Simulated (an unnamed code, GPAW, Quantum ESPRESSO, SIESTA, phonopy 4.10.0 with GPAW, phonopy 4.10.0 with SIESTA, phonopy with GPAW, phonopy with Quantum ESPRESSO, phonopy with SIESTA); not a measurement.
# GeCl2 (Fm-3m): frozen phonons in the unit cell, part 2 of 2

Is this structure of GeCl2 (Fm-3m) stable at the zone centre, and do the programs agree?

Quantum ESPRESSO 7.5; DFT LDA, plane waves, GBRV ultrasoft pseudopotentials (first level; the others are named where they enter).

So far, highest optical zone-centre mode (no LO-TO term) (cm⁻¹): step 5 (force constants by phonopy, Quantum ESPRESSO LDA (own cell)) 206.

The structure was built from a prototype and need not be the compound's stable phase.

### Step 7. Forces on displaced atoms, GPAW LDA (own cell)

Level of this step: DFT LDA, scalar-relativistic, plane waves, GPAW PAW setups (GPAW).

Contents of forces.py:

```python
import os
import numpy as np
from ase.io import read, write
from gpaw import GPAW, PW, FermiDirac
from glob import glob
from ase.parallel import parprint, world

def calculator(label):
    return GPAW(mode=PW(500), xc='LDA', kpts={'size': (6, 6, 6), 'gamma': True}, occupations=FermiDirac(0.01),
                convergence={'forces': 1e-4, 'density': 1e-7}, maxiter=200, txt=label + '.txt')

forces = []
for name in sorted(glob('POSCAR-*')):
    atoms = read(name, format='vasp')
    atoms.calc = calculator(name.replace('POSCAR', 'disp'))
    forces.append(atoms.get_forces())
    parprint(name, 'energy', round(atoms.get_potential_energy(), 6), 'eV  largest force', round(float(abs(forces[-1]).max()), 5), 'eV/A', flush=True)
if world.rank == 0:
    np.save('forces.npy', np.array(forces))
```

Contents of POSCAR:

```
Ge Cl
 1.0000000000000000
     0.0000000000000000    3.2014921000000021    3.2014921000000012
     3.2014921000000012    0.0000000000000000    3.2014921000000016
     3.2014921000000012    3.2014921000000025    0.0000000000000000
 Ge  Cl 
   1   2
Direct
  0.0000000000000000  0.0000000000000000  0.0000000000000000
  0.2499999999999999  0.2500000000000001  0.2500000000000000
  0.7500000000000000  0.7500000000000000  0.7500000000000000
```

Contents of displace.py:

```python
import phonopy
from phonopy.interface.calculator import read_crystal_structure, write_supercells_with_displacements

cell, info = read_crystal_structure('POSCAR', interface_mode='vasp')
ph = phonopy.Phonopy(cell, supercell_matrix=[1, 1, 1], primitive_matrix='P')
ph.generate_displacements(distance=0.01)
write_supercells_with_displacements('vasp', ph.supercell, ph.supercells_with_displacements)
ph.save('phonopy_disp.yaml')
print(len(ph.supercells_with_displacements), 'displaced supercells of', len(ph.supercell), 'atoms')
```

Command:

```sh
> python displace.py
> mpirun -n 4 gpaw python forces.py
```

The log of the run:

```text
POSCAR-001 energy -11.682668 eV  largest force 0.00122 eV/A
POSCAR-002 energy -11.682522 eV  largest force 0.02005 eV/A
```

Numbers from this step:

```
net force left over, by displaced cell : 0, 0 eV/Å
```

The largest force components lie between 0.0012 and 0.020 eV/Å; forces this small want a tight SCF.

### Step 8. Force constants by phonopy, GPAW LDA (own cell)

Contents of phonons.py:

```python
import numpy as np
import phonopy

ph = phonopy.load('phonopy_disp.yaml', produce_fc=False, is_nac=False)
f = np.load('forces.npy')
ph.forces = f - f.mean(axis=1, keepdims=True)
ph.produce_force_constants()
ph.symmetrize_force_constants()
ph.run_qpoints([[0, 0, 0]])
print('THz', np.round(ph.qpoints.frequencies[0], 3))
ph.set_irreps([0, 0, 0], degeneracy_tolerance=0.05)
ph.show_irreps()
```

Command:

```sh
> python phonons.py
```

The log of the run:

```text
THz [-1.084 -1.084 -1.084 -0.     0.     0.     6.205  6.205  6.205]

-------------------------------
  Irreducible representations
-------------------------------
q-point: [0. 0. 0.]
Point group: m-3m
Point group at q-point: m-3m

Original rotation matrices:

     1         2         3         4         5         6
 --------  --------  --------  --------  --------  --------
  1  0  0  -1  0  0   1  1  1  -1 -1 -1   0  1  0   0 -1  0
  0  1  0   0 -1  0   0  0 -1   0  0  1   1  0  0  -1  0  0
  0  0  1   0  0 -1  -1  0  0   1  0  0  -1 -1 -1   1  1  1

     7         8         9        10        11        12
 --------  --------  --------  --------  --------  --------
  0  0 -1   0  0  1  -1 -1 -1   1  1  1   0 -1  0   0  1  0
  1  1  1  -1 -1 -1   0  0  1   0  0 -1  -1  0  0   1  0  0
  0 -1  0   0  1  0   0  1  0   0 -1  0   0  0 -1   0  0  1

    13        14        15        16        17        18
 --------  --------  --------  --------  --------  --------
  0  0  1   0  0 -1  -1  0  0   1  0  0   0  0  1   0  0 -1
 -1 -1 -1   1  1  1   0 -1  0   0  1  0   1  0  0  -1  0  0
  1  0  0  -1  0  0   1  1  1  -1 -1 -1   0  1  0   0 -1  0

    19        20        21        22        23        24
 --------  --------  --------  --------  --------  --------
 -1  0  0   1  0  0  -1 -1 -1   1  1  1   0 -1  0   0  1  0
  1  1  1  -1 -1 -1   0  1  0   0 -1  0   0  0 -1   0  0  1
  0  0 -1   0  0  1   1  0  0  -1  0  0   1  1  1  -1 -1 -1

    25        26        27        28        29        30
 --------  --------  --------  --------  --------  --------
  0  1  0   0 -1  0   0  0 -1   0  0  1   1  0  0  -1  0  0
 -1 -1 -1   1  1  1   0 -1  0   0  1  0   0  0  1   0  0 -1
  0  0  1   0  0 -1  -1  0  0   1  0  0  -1 -1 -1   1  1  1

    31        32        33        34        35        36
 --------  --------  --------  --------  --------  --------
  1  1  1  -1 -1 -1   0  1  0   0 -1  0   0  0 -1   0  0  1
[...]
37        38        39        40        41        42
 --------  --------  --------  --------  --------  --------
[...]
43        44        45        46        47        48
 --------  --------  --------  --------  --------  --------
[...]
Transformation matrix:

 0.000  0.500  0.500
 0.500  0.000  0.500
 0.500  0.500  0.000

Rotation matrices after transformation matrix:

     E         i        C4        S4       C4^2       sgh
 --------  --------  --------  --------  --------  --------
[...]
C4        S4       C4^2       sgh       C2        sgd
 --------  --------  --------  --------  --------  --------
[...]
C4^2       sgh       C2        sgd       C3        S6
 --------  --------  --------  --------  --------  --------
[...]
C2        sgd       C3        S6        C4        S4
 --------  --------  --------  --------  --------  --------
[...]
C3        S6        C2        sgd       C3        S6
 --------  --------  --------  --------  --------  --------
[...]
C4        S4        C3        S6        C4        S4
 --------  --------  --------  --------  --------  --------
[...]
0  1  0   0 -1  0   0  0  1   0  0 -1   0  0  1   0  0 -1
  1  0  0  -1  0  0   1  0  0  -1  0  0   0 -1  0   0  1  0

    C3        S6        C2        sgd       C3        S6
 --------  --------  --------  --------  --------  --------
  0 -1  0   0  1  0  -1  0  0   1  0  0   0 -1  0   0  1  0
  0  0  1   0  0 -1   0  0  1   0  0 -1   0  0 -1   0  0  1
 -1  0  0   1  0  0   0  1  0   0 -1  0   1  0  0  -1  0  0

    C2        sgd       C3        S6        C4        S4
 --------  --------  --------  --------  --------  --------
 -1  0  0   1  0  0   0  1  0   0 -1  0   1  0  0  -1  0  0
  0  0 -1   0  0  1   0  0 -1   0  0  1   0  0 -1   0  0  1
  0 -1  0   0  1  0  -1  0  0   1  0  0   0  1  0   0 -1  0

Character table:

  1 (  -1.084): T1u
    ( 3,   0.0) ( 3, 180.0) ( 1,   0.0) ( 1, 180.0) ( 1, 180.0) ( 1,   0.0)
    ( 1,   0.0) ( 1, 180.0) ( 1, 180.0) ( 1,   0.0) ( 1, 180.0) ( 1,   0.0)
    ( 1, 180.0) ( 1,   0.0) ( 1, 180.0) ( 1,   0.0) ( 0,   0.0) ( 0,   0.0)
    ( 1, 180.0) ( 1,   0.0) ( 0,   0.0) ( 0,   0.0) ( 1,   0.0) ( 1, 180.0)
    ( 0,   0.0) ( 0,   0.0) ( 1, 180.0) ( 1,   0.0) ( 0,   0.0) ( 0,   0.0)
    ( 1,   0.0) ( 1, 180.0) ( 0,   0.0) ( 0,   0.0) ( 1,   0.0) ( 1, 180.0)
    ( 0,   0.0) ( 0,   0.0) ( 1, 180.0) ( 1,   0.0) ( 0,   0.0) ( 0,   0.0)
    ( 1, 180.0) ( 1,   0.0) ( 0,   0.0) ( 0,   0.0) ( 1,   0.0) ( 1, 180.0)

  4 (  -0.000): T1u
    ( 3,   0.0) ( 3, 180.0) ( 1,   0.0) ( 1, 180.0) ( 1, 180.0) ( 1,   0.0)
    ( 1,   0.0) ( 1, 180.0) ( 1, 180.0) ( 1,   0.0) ( 1, 180.0) ( 1,   0.0)
    ( 1, 180.0) ( 1,   0.0) ( 1, 180.0) ( 1,   0.0) ( 0,   0.0) ( 0,   0.0)
    ( 1, 180.0) ( 1,   0.0) ( 0,   0.0) ( 0,   0.0) ( 1,   0.0) ( 1, 180.0)
    ( 0,   0.0) ( 0,   0.0) ( 1, 180.0) ( 1,   0.0) ( 0,   0.0) ( 0,   0.0)
    ( 1,   0.0) ( 1, 180.0) ( 0,   0.0) ( 0,   0.0) ( 1,   0.0) ( 1, 180.0)
    ( 0,   0.0) ( 0,   0.0) ( 1, 180.0) ( 1,   0.0) ( 0,   0.0) ( 0,   0.0)
    ( 1, 180.0) ( 1,   0.0) ( 0,   0.0) ( 0,   0.0) ( 1,   0.0) ( 1, 180.0)

  7 (   6.205): T2g
    ( 3,   0.0) ( 3,   0.0) ( 1, 180.0) ( 1, 180.0) ( 1, 180.0) ( 1, 180.0)
    ( 1, 180.0) ( 1, 180.0) ( 1, 180.0) ( 1, 180.0) ( 1,   0.0) ( 1,   0.0)
    ( 1, 180.0) ( 1, 180.0) ( 1,   0.0) ( 1,   0.0) ( 0,   0.0) ( 0,   0.0)
    ( 1,   0.0) ( 1,   0.0) ( 0,   0.0) ( 0,   0.0) ( 1, 180.0) ( 1, 180.0)
    ( 0,   0.0) ( 0,   0.0) ( 1,   0.0) ( 1,   0.0) ( 0,   0.0) ( 0,   0.0)
    ( 1, 180.0) ( 1, 180.0) ( 0,   0.0) ( 0,   0.0) ( 1, 180.0) ( 1, 180.0)
    ( 0,   0.0) ( 0,   0.0) ( 1,   0.0) ( 1,   0.0) ( 0,   0.0) ( 0,   0.0)
    ( 1,   0.0) ( 1,   0.0) ( 0,   0.0) ( 0,   0.0) ( 1, 180.0) ( 1, 180.0)
```

Numbers from this step:

```
highest optical zone-centre mode (no LO-TO term) : 207.0 cm⁻¹
lowest optical zone-centre mode                  : -36.15 cm⁻¹
```

No LO-TO term; unit eigenvectors of the mass-weighted matrix. The modes at Γ (shares of kinetic energy by element, %) (negative means imaginary):

```csv
mode,frequency (cm⁻¹),symmetry,Ge %,Cl %
1,-36.1,T1u,49,51
2,-36.1,T1u,49,51
3,-36.1,T1u,49,51
4,0.0,T1u,51,49
5,0.0,T1u,51,49
6,0.0,T1u,51,49
7,207.0,T2g,0,100
8,207.0,T2g,0,100
9,207.0,T2g,0,100
```

The highest optical mode goes from 205.8 cm⁻¹ in the first level to 207.0 cm⁻¹, in a cell 0.4 % smaller.

### Step 9. The two compared: Quantum ESPRESSO LDA GBRV ultrasoft 45 (own cell) and GPAW LDA 500 (own cell)

Both runs label their modes, so like is set beside like.

Worked out from the results:

| Item | Value |
| --- | --- |
| root-mean-square difference | 2.53 cm⁻¹ |
| largest difference | 3.37 cm⁻¹ |

Optical modes, paired by symmetry label. Frequencies side by side, by row:

| q (reciprocal lattice) | mode | Quantum ESPRESSO LDA GBRV ultrasoft 45 (own cell) (cm⁻¹) | GPAW LDA 500 (own cell) (cm⁻¹) |
| --- | --- | --- | --- |
| 0 0 0 | 1 | -39.52 | -36.15 |
| 0 0 0 | 2 | -39.52 | -36.15 |
| 0 0 0 | 3 | -39.52 | -36.15 |
| 0 0 0 | 7 | 205.8 | 207 |
| 0 0 0 | 8 | 205.8 | 207 |
| 0 0 0 | 9 | 205.8 | 207 |

The largest difference on the solved modes is 3.4 cm⁻¹, 1.6 % of the first level's highest frequency, on a mode that goes from 40i to 36i cm⁻¹.

### Step 10. Forces on displaced atoms, SIESTA LDA TZP

Strictly confined atomic orbitals (TZP) keep the basis small; forces then carry an error of the basis and a ripple from the real-space grid.

This step: DFT LDA, numerical atomic orbitals (TZP), PseudoDojo norm-conserving pseudopotentials converted to PSML (SIESTA 5.4.2).

Contents of forces.py:

```python
import os
import numpy as np
from ase.io import read, write
from ase.units import Rydberg
from ase.calculators.siesta import Siesta
from ase.calculators.siesta.parameters import Species
from glob import glob

def calculator(label):
    return Siesta(label='siesta', directory=label, command='mpirun -n 4 siesta < PREFIX.fdf > PREFIX.out', xc='PW92', basis_set='TZP',
                  energy_shift=0.01 * Rydberg, mesh_cutoff=800 * Rydberg, spin='non-polarized', pseudo_path=os.path.abspath('pseudo'), symlink_pseudos=True,
                  species=[Species(symbol=e, basis_set='TZP', pseudopotential=e + '.psml') for e in ['Ge', 'Cl']],
                  fdf_arguments={'kgrid.MonkhorstPack': ['6 0 0 0.0', '0 6 0 0.0', '0 0 6 0.0'], 'SCF.DM.Tolerance': 1e-6, 'MaxSCFIterations': 200, 'SCF.MustConverge': True,
                                 'ElectronicTemperature': '0.01 eV', 'SCF.Mixer.Weight': 0.2, 'SCF.Mixer.History': 8, 'Diag.ParallelOverK': True,
                                 'Grid.CellSampling': ['0.5 0.5 0.0', '0.5 0.0 0.5', '0.0 0.5 0.5']})

forces = []
for name in sorted(glob('POSCAR-*')):
    atoms = read(name, format='vasp')
    atoms.calc = calculator(name.replace('POSCAR', 'disp'))
    forces.append(atoms.get_forces())
    print(name, 'energy', round(atoms.get_potential_energy(), 6), 'eV  largest force', round(float(abs(forces[-1]).max()), 5), 'eV/A', flush=True)
np.save('forces.npy', np.array(forces))
```

Contents of POSCAR:

```
Ge Cl
 1.0000000000000000
     0.0000000000000000    3.2056254999999991    3.2056254999999978
     3.2056254999999991    0.0000000000000000    3.2056255000000000
     3.2056254999999991    3.2056255000000013    0.0000000000000000
 Ge  Cl 
   1   2
Direct
  0.0000000000000000  0.0000000000000000  0.0000000000000000
  0.2500000000000000  0.2500000000000000  0.2500000000000000
  0.7500000000000000  0.7500000000000001  0.7500000000000000
```

displace.py is that of step 7.

Command:

```sh
> python displace.py
> python forces.py
```

The log of the run:

```text
POSCAR-001 energy -3321.064216 eV  largest force 0.00726 eV/A
POSCAR-002 energy -3321.064113 eV  largest force 0.02206 eV/A
```

Worked out from the results:

```
net force left over, by displaced cell : 9.00e-5, 2.60e-4 eV/Å
```

The largest force components lie between 0.0073 and 0.022 eV/Å.

### Step 11. Force constants by phonopy, SIESTA LDA TZP

phonons.py is that of step 8.

Command:

```sh
> python phonons.py
```

The log of the run:

```text
THz [-0.     0.     0.     2.636  2.636  2.636  6.303  6.303  6.303]

-------------------------------
  Irreducible representations
-------------------------------
q-point: [0. 0. 0.]
Point group: m-3m
Point group at q-point: m-3m

Original rotation matrices:

     1         2         3         4         5         6
 --------  --------  --------  --------  --------  --------
  1  0  0  -1  0  0   1  1  1  -1 -1 -1   0  1  0   0 -1  0
  0  1  0   0 -1  0   0  0 -1   0  0  1   1  0  0  -1  0  0
  0  0  1   0  0 -1  -1  0  0   1  0  0  -1 -1 -1   1  1  1

     7         8         9        10        11        12
 --------  --------  --------  --------  --------  --------
[...]
13        14        15        16        17        18
 --------  --------  --------  --------  --------  --------
[...]
37        38        39        40        41        42
[...]
43        44        45        46        47        48
[...]
Transformation matrix:

 0.000  0.500  0.500
 0.500  0.000  0.500
 0.500  0.500  0.000

[...]
C4        S4       C4^2       sgh       C2        sgd
[...]
C4^2       sgh       C2        sgd       C3        S6
[...]
C2        sgd       C3        S6        C4        S4
[...]
C3        S6        C2        sgd       C3        S6
[...]
C4        S4        C3        S6        C4        S4
[...]
C3        S6        C2        sgd       C3        S6
 --------  --------  --------  --------  --------  --------
[...]
C2        sgd       C3        S6        C4        S4
 --------  --------  --------  --------  --------  --------
[...]
0  0 -1   0  0  1   0  0 -1   0  0  1   0  0 -1   0  0  1
  0 -1  0   0  1  0  -1  0  0   1  0  0   0  1  0   0 -1  0

Character table:

  1 (  -0.000): T1u
    ( 3,   0.0) ( 3, 180.0) ( 1,   0.0) ( 1, 180.0) ( 1, 180.0) ( 1,   0.0)
    ( 1,   0.0) ( 1, 180.0) ( 1, 180.0) ( 1,   0.0) ( 1, 180.0) ( 1,   0.0)
    ( 1, 180.0) ( 1,   0.0) ( 1, 180.0) ( 1,   0.0) ( 0,   0.0) ( 0,   0.0)
[...]
4 (   2.636): T1u
[...]
7 (   6.303): T2g
[...]
( 0,   0.0) ( 0,   0.0) ( 1,   0.0) ( 1,   0.0) ( 0,   0.0) ( 0,   0.0)
    ( 1,   0.0) ( 1,   0.0) ( 0,   0.0) ( 0,   0.0) ( 1, 180.0) ( 1, 180.0)
```

Worked out from the results:

- highest optical zone-centre mode (no LO-TO term): 210.2 cm⁻¹
- lowest optical zone-centre mode: 87.91 cm⁻¹

No LO-TO term; unit eigenvectors of the mass-weighted matrix. The modes at Γ (shares of kinetic energy by element, %):

```
mode  frequency (cm⁻¹)  symmetry  Ge %  Cl %
   1               0.0       T1u    51    49
   2               0.0       T1u    51    49
   3               0.0       T1u    51    49
   4              87.9       T1u    49    51
   5              87.9       T1u    49    51
   6              87.9       T1u    49    51
   7             210.2       T2g     0   100
   8             210.2       T2g     0   100
   9             210.2       T2g     0   100
```

Displacements in mode 6 (87.9 cm⁻¹), the largest set to 1:
```
Ge1  0.00  0.98  0.01
Cl2  0.00 -1.00 -0.01
Cl3  0.00 -1.00 -0.01
```

Displacements in mode 8 (210.2 cm⁻¹), the largest set to 1:
```
Ge1  0.00  0.00  0.00
Cl2 -0.50  0.00  1.00
Cl3  0.50  0.00 -1.00
```

The highest optical mode goes from 206 cm⁻¹ in the first level to 210 cm⁻¹ in the same cell. The imaginary modes of the first level are gone.

### Step 12. The two compared: Quantum ESPRESSO LDA GBRV ultrasoft 45 (own cell) and SIESTA LDA TZP

Numbers from this step:

```
root-mean-square difference : 90.16 cm⁻¹
largest difference          : 127.4 cm⁻¹
```

Optical modes, paired by symmetry label. Frequencies side by side, by row:

| q (reciprocal lattice) | mode | Quantum ESPRESSO LDA GBRV ultrasoft 45 (own cell) (cm⁻¹) | SIESTA LDA TZP (cm⁻¹) |
| --- | --- | --- | --- |
| 0 0 0 | 1 | -39.52 | 87.91 |
| 0 0 0 | 2 | -39.52 | 87.91 |
| 0 0 0 | 3 | -39.52 | 87.91 |
| 0 0 0 | 7 | 205.8 | 210.2 |
| 0 0 0 | 8 | 205.8 | 210.2 |
| 0 0 0 | 9 | 205.8 | 210.2 |

The largest difference on the solved modes is 127.4 cm⁻¹, 62 % of the first level's highest frequency, on a mode that goes from 40i to 88 cm⁻¹.

### Step 13. All levels side by side

Results are set side by side.

Optical modes at the zone centre, no LO-TO term. Levels:

```csv
level,volume (Å³/atom),highest (cm⁻¹),median (cm⁻¹),lowest optical (cm⁻¹),imaginary modes
Quantum ESPRESSO LDA GBRV ultrasoft 45 (own cell),21.96,205.8,83.1,-39.5,3
GPAW LDA 500 (own cell),21.88,207,85.4,-36.1,3
SIESTA LDA TZP,21.96,210.2,149.1,87.9,0
```

The highest mode spans 205.8 to 210.2 cm⁻¹ over the rows.

### Step 14. Outcome

```yaml
space_group_after_relaxation: Fm-3m
highest_and_lowest_optical_mode_quantum_espresso_lda_gbrv_ultrasoft_45_own_cell: 206 and -40 cm⁻¹
highest_and_lowest_optical_mode_gpaw_lda_500_own_cell: 207 and -36 cm⁻¹
highest_and_lowest_optical_mode_siesta_lda_tzp: 210 and 88 cm⁻¹
highest_optical_zone_centre_mode_no_lo_to_term_first_level: 205.8 cm⁻¹
```

With Quantum ESPRESSO LDA the optical modes of GeCl2 at the zone centre run from 40i to 206 cm⁻¹, so the structure is a saddle point at this level. Without the LO-TO term the highest polar mode is the transverse one. In the first level's cell, SIESTA LDA TZP misses Quantum ESPRESSO LDA GBRV ultrasoft 45 by 44 % of its highest frequency (root mean square). Each in its own relaxed cell, GPAW LDA 500 misses Quantum ESPRESSO LDA GBRV ultrasoft 45 by 1.2 % of its highest frequency (root mean square). GPAW LDA 500 (own cell) and SIESTA LDA TZP stand 43 % apart by the same measure. Imaginary modes count as negative numbers here; near zero a small change of the force constants moves a frequency far, so these shares overstate differences in soft modes and another measure could rank the levels otherwise. Only Quantum ESPRESSO LDA GBRV ultrasoft 45 (own cell) and GPAW LDA 500 (own cell) have imaginary modes at the zone centre. No LO-TO term was added to the displaced-cell results, so polar modes near Γ lack their splitting. These are harmonic frequencies at zero temperature: anharmonic shifts and linewidths and thermal expansion are left out. The unnamed code's run uses PAW files made for PBE under another functional. The structure is a hypothetical one, built on a prototype.

[Host names and launcher messages were left out of these logs when they were recorded.]

[Logs are printed without paths, hosts, clocks, repeated set-up lines and the standing remarks that a program may print on its own settings, such as how far it seeks lower states.]

[Hosts, paths, dates, database ids (printed as entryN), source tags and the programs' standing remarks are cut or masked in the printed files.]
